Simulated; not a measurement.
Records of electronic-structure calculations.

```xyz
4
Lattice="2.052 1.185 6.713 -2.052 1.185 6.713 0.000 -2.370 6.713" Properties=species:S:1:pos:R:3 pbc="T T T" subject="Sc2BiSb (invented, alpha-NaFeO2 type): relaxation and first checks" method="DFT LDA, scalar-relativistic, plane waves, PAW" program="unnamed code" settings_of_one_run="cutoff 420 eV, 12×12×12 k-mesh, Gaussian occupations, smearing width 0.1 eV" cost="4 runs, 4.8 min in all on 2 threads of AMD EPYC 7571, shared host (the runs of this entry)" notes="The structure was built from a prototype and need not be the compound’s stable phase. The structure was built on a prototype and is not known to exist; its stability against other structures was not tested." volume_per_atom="24.5 Å³" gap_on_the_k_mesh_of_the_ground_state="0 eV"
Sb    2.052    1.185    6.713
Bi    0.000    0.000   10.070
Sc    0.000    0.000    5.085
Sc    0.000    0.000   15.056
```

[Launcher and loader lines and one remark on files are left out of these logs.]

[Logs are printed without paths, hosts, clocks, repeated set-up lines and the standing remarks that a program may print on its own settings, such as how far it seeks lower states.]

[Hosts, paths, dates, database ids (printed as entryN), source tags and the programs' standing remarks are cut or masked in the printed files.]
